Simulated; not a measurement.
# One crystal, many levels of theory: ZrSe2/ZrSe2 (1T multilayer)

Which level of theory is worth its cost for the gap of ZrSe2/ZrSe2 (1T multilayer)?

Calculated with an electronic-structure code; density functionals, hybrids and G0W0, plane waves, PAW.

Report form: the programs' logs are mostly left out.

In doubt: masses and optical values from hybrid runs of this build are listed as unsure (step 6), which bears on the screening that GW takes from such a start.

## Step 1: The structure

The cell holds 6 atoms: 2 Zr and 4 Se. Cell: a = 3.712 Å, b = 3.712 Å, c = 41.400 Å, α = 90.0°, β = 90.0°, γ = 120.0°. Regions: layer 1 (ZrSe2), 3 atoms (1 Zr and 2 Se); layer 2 (ZrSe2), 3 atoms (1 Zr and 2 Se). Vacuum lies along c.

Coordinates:

```cif
data_structure
_symmetry_space_group_name_H-M 'P 1'
_symmetry_Int_Tables_number 1
_cell_length_a 3.7125
_cell_length_b 3.7125
_cell_length_c 41.4000
_cell_angle_alpha 90.000
_cell_angle_beta 90.000
_cell_angle_gamma 120.000
_cell_volume 494.15
loop_
_atom_site_label
_atom_site_type_symbol
_atom_site_fract_x
_atom_site_fract_y
_atom_site_fract_z
_atom_site_occupancy
Zr1 Zr 0.00000 0.00000 0.42813 1
Se2 Se 0.33333 0.66667 0.46611 1
Se3 Se 0.66667 0.33333 0.39034 1
Zr4 Zr 0.00000 0.00000 0.57187 1
Se5 Se 0.33333 0.66667 0.60966 1
Se6 Se 0.66667 0.33333 0.53389 1
```

The structure was relaxed with LDA. The runs that relaxed it are not among those shown. The default PAW set here is soft_2. Its files were made with PBE. The Coulomb interaction is cut off across the vacuum.

## Step 2: LDA on the 6×6×1 mesh

Levels along a band path, at the cheap level, show where the edges lie and whether the meshes to come will hold them.

This step: DFT, LDA, plane waves, PAW.

Input file input.yaml:

```yaml
crystal:
  lattice:
    - [3.7124920231, 0.0, 0.0]
    - [-1.8562460115, 3.2151124033, 0.0]
    - [0.0, 0.0, 41.4]
  atoms:
    - { symbol: Zr, position: [0.0, 0.0, 0.4281324749] }
    - { symbol: Se, position: [0.3333333333, 0.6666666667, 0.4661134961] }
    - { symbol: Se, position: [0.6666666667, 0.3333333333, 0.3903370596] }
    - { symbol: Zr, position: [0.0, 0.0, 0.5718675251] }
    - { symbol: Se, position: [0.3333333333, 0.6666666667, 0.6096629404] }
    - { symbol: Se, position: [0.6666666667, 0.3333333333, 0.5338865039] }
  periodic: [true, true, false]
kpoints:
  mp_grid: { grid: [6, 6, 1] }
  band_path:
    path:
      - [0, 0, 0]
      - [0.5, 0, 0]
      - [0.3333333333333, 0.3333333333333, 0]
      - [0, 0, 0]
    npoints: 10
hamiltonian:
  xc: lda
scf:
  occupations: { method: fermi_dirac, width: 0.02 }
  n_extra_bands: 6
output:
  eigenvalues: true
  forces: true
  stress: true
  write_density: true
  write_potential: true
  elf: true
  volumetric_format: npy
```

The run is started by

```console
$ dft run input.yaml --threads 4 --pin off --max-ram 17510MiB --backend cpu --events-out ev --progress --plain --runs-dir out
```

Wall time 7.8 s (4 threads of Arm Neoverse V1, shared host); peak memory 1 GiB; 30 s of CPU time.

This step gave:

```
filled bands                    : 44
gap                             : 0.1689 eV
valence top at                  : Γ
conduction bottom at            : M
least direct gap                : 0.9541 eV
cell height                     : 41.4 Å
thickness between outer atoms   : 9.080 Å
ionisation potential (top face) : 5.638 eV
electron affinity (top face)    : 5.469 eV
```

The gap is indirect, with the least direct gap 0.79 eV higher.

## Step 3: LDA+SOC on the 6×6×1 mesh

Spin-orbit coupling can split or shift the edges; a non-collinear run measures by how much.

This step: DFT, LDA with spin-orbit coupling, plane waves, PAW.

input.yaml, the sections that differ from step 2:

```yaml
kpoints:
  mp_grid: { grid: [6, 6, 1] }
  band_path:
    path: [[0.0, 0.0, 0.0], [0.5, 0.0, 0.0], [0.3333333333, 0.3333333333, 0.0]]
    npoints: 1
scf:
  occupations: { method: fermi_dirac, width: 0.02 }
  n_extra_bands: 12
magnetization:
  noncollinear: true
  spin_orbit: true
output:
  eigenvalues: true
  forces: true
  stress: true
# crystal, hamiltonian: as in step 2
```

Run time: 42 s. Hardware: 4 threads; peak memory 3 GiB; 2.8 min of CPU time.

Numbers from this step:

| Item | Value |
| --- | --- |
| gap | 0.01564 eV |
| valence top at | Γ |
| conduction bottom at | M |
| least direct gap | 0.7982 eV |
| cell height | 41.4 Å |
| thickness between outer atoms | 9.080 Å |
| ionisation potential (top face) | 5.479 eV |
| electron affinity (top face) | 5.464 eV |

The gap by band count is 0.02 eV. The coupling has all but closed it or inverted the bands, so the difference from LDA may be no measure of the shift.

## Step 4: HSE06 on the 6×6×1 mesh

HSE06 mixes in a quarter of exact exchange at short range. Exchange couples all pairs of k points, which makes a full band path dear, so levels are read on the mesh and at chosen points.

This step: DFT, HSE06, plane waves, PAW.

input.yaml, as its differences from that of step 3:

```diff
@@ -19,12 +19,11 @@
 hamiltonian:
-  xc: lda
+  xc: hse06
 scf:
-  occupations: { method: fermi_dirac, width: 0.02 }
-  n_extra_bands: 12
-magnetization:
-  noncollinear: true
-  spin_orbit: true
+  occupations: { method: fixed }
+  n_extra_bands: 6
 output:
   eigenvalues: true
-  forces: true
-  stress: true
+  write_density: true
+  write_potential: true
+  elf: true
+  volumetric_format: npy
```

Wall time 2.8 min (4 threads); peak memory 8.9 GiB.

Numbers from this step:

```yaml
gap: 0.8827 eV
valence_top_at: Γ
conduction_bottom_at: M
least_direct_gap: 1.774 eV
ionisation_potential_top_face: 5.957 eV
electron_affinity_top_face: 5.074 eV
```

The gap stands +0.71 eV against LDA.

## Step 5: G0W0@LDA, 6×6×1 mesh, 588 empty bands, screening to 65 eV

Now the one-shot GW correction: screening in the RPA, then the self-energy of the levels asked for.

This step: G0W0 on LDA, plane waves, PAW.

input.yaml, as its differences from that of step 4:

```diff
@@ -15,15 +15,12 @@
   mp_grid: { grid: [6, 6, 1] }
-  band_path:
-    path: [[0.0, 0.0, 0.0], [0.5, 0.0, 0.0], [0.3333333333, 0.3333333333, 0.0]]
-    npoints: 1
 hamiltonian:
-  xc: hse06
+  xc: lda
 scf:
   occupations: { method: fixed }
-  n_extra_bands: 6
-output:
-  eigenvalues: true
-  write_density: true
-  write_potential: true
-  elf: true
-  volumetric_format: npy
+  convergence: { dr2_threshold: 1.0e-10 }
+gw:
+  n_empty_bands: 588
+  ecut_chi: 65.0
+  qp_bands: [v2, c2]
+  qp_kpoints: band_edges
+  screening: { model: contour_deformation }
```

It took 7.9 min on 4 threads; peak memory 4.8 GiB; 31 min of CPU time.

Numbers from this step:

```
bands summed                                 : 632
plane waves in the screening matrix          : 625
G0W0 gap on the mesh                         : 0.7732 eV
k of the valence top                         : 0, 0, 0
k of the conduction bottom                   : 0, -0.5, 0
starting gap on the mesh                     : 0.1683 eV
least direct G0W0 gap on the computed points : 1.695 eV
```

The gap on the mesh goes from 0.17 eV to 0.77 eV, a correction of +0.60 eV. Between the two edge states, bare exchange in place of the xc potential would open the gap by 6.01 eV, and correlation takes back 5.41 eV.

## Step 6: G0W0@HSE06, 6×6×1 mesh, 273 empty bands, screening to 39 eV

The same correction from a different start measures what one shot leaves open. Bands and cutoff are not those of the step before, so part of the change comes from them.

This step: G0W0 on HSE06, plane waves, PAW.

input.yaml, as its differences from that of step 5:

```diff
@@ -16,9 +16,8 @@
 hamiltonian:
-  xc: lda
+  xc: hse06
 scf:
   occupations: { method: fixed }
-  convergence: { dr2_threshold: 1.0e-10 }
 gw:
-  n_empty_bands: 588
-  ecut_chi: 65.0
+  n_empty_bands: 273
+  ecut_chi: 39
   qp_bands: [v2, c2]
```

The job ended after 12 min (4 threads; peak memory 9.9 GiB).

This step gave:

```yaml
bands_summed: 317
plane_waves_in_the_screening_matrix: 241
g0w0_gap_on_the_mesh: 1.101 eV
k_of_the_valence_top: 0, 0, 0
k_of_the_conduction_bottom: 0, -0.5, 0
starting_gap_on_the_mesh: 0.8827 eV
least_direct_g0w0_gap_on_the_computed_points: 2.070 eV
```

Against the run with 6×6×1 mesh, 588 empty bands, screening to 65 eV on LDA, the gap moves by +0.33 eV, while the start moved by +0.71 eV.

## Step 7: All levels together

Times are wall times on 4 threads of Arm Neoverse V1, shared host, good to a factor of about two. G0W0 rows are gaps on the mesh, lowered by the amount that the mesh misses the start's edges, a rough step that assumes the same correction there, and left as they are where G0W0 moved an edge. Each GW time includes its own self-consistent start, and the row with a band path holds that path's cost.

```tsv
level	mesh	empty bands, cutoff	gap (eV)	least direct gap (eV)	time
LDA	6×6×1	-	0.17	0.95	7.8 s
LDA+SOC	6×6×1	-	0.02	0.80	42 s
HSE06	6×6×1	-	0.88	1.77	2.8 min
G0W0@LDA	6×6×1	588, 65 eV	0.77	-	7.9 min
G0W0@HSE06	6×6×1	273, 39 eV	1.10	-	12 min
```

## Step 8: Outcome

```
LDA              : 0.17 eV
LDA+SOC          : 0.02 eV
HSE06            : 0.88 eV
G0W0@LDA         : 0.77 eV (632 bands)
G0W0@HSE06       : 1.10 eV (317 bands)
how G0W0 is read : gap on the mesh, lowered by the amount that the mesh misses the start's edges, a rough step that assumes the same correction there
known limits     : not at the basis limit; coarse mesh for a sheet; no spin-orbit coupling
```

What this shows: The lowest rung within 0.25 eV of G0W0@LDA is HSE06 (0.88 eV), though that yardstick moves with the start of G0W0. Of the functionals, HSE06 lies nearest G0W0@LDA (+0.11 eV), at 0.36 times its time. The G0W0 values span 0.33 eV over their starting points, which themselves span 0.71 eV; the highest and lowest are at different counts of bands, so the spread is not like for like. Spin-orbit coupling changes the LDA gap by −0.15 eV; only rows marked SOC hold it. The G0W0 rows differ in bands and cutoff, so their differences hold a basis part of either sign. Bands and cutoff are finite, so the gap is not at the basis limit. The miss can reach some tenths of an eV and take either sign; the mesh is an error of its own. Mesh or cutoff lie under what a gap needs, so these runs test behaviour and cost; their gaps are not to be quoted. The mesh in the plane is coarse for a sheet; gap and any exciton binding can still move on denser ones.

[Paths, hosts, dates, memory and timing lines, banners, echoed tables and standing remarks are left out of the program output.]

[Logs are printed without paths, hosts, clocks, repeated set-up lines and the standing remarks that a program may print on its own settings, such as how far it seeks lower states.]

[Runs of the session that timed out or met a known fault of the program may be left out.]

[Cells called generated may have been cut or substituted from an entry of the Crystallography Open Database or the Materials Project.]

[Hosts, paths, dates, database ids (printed as entryN), source tags and the programs' standing remarks are cut or masked in the printed files.]
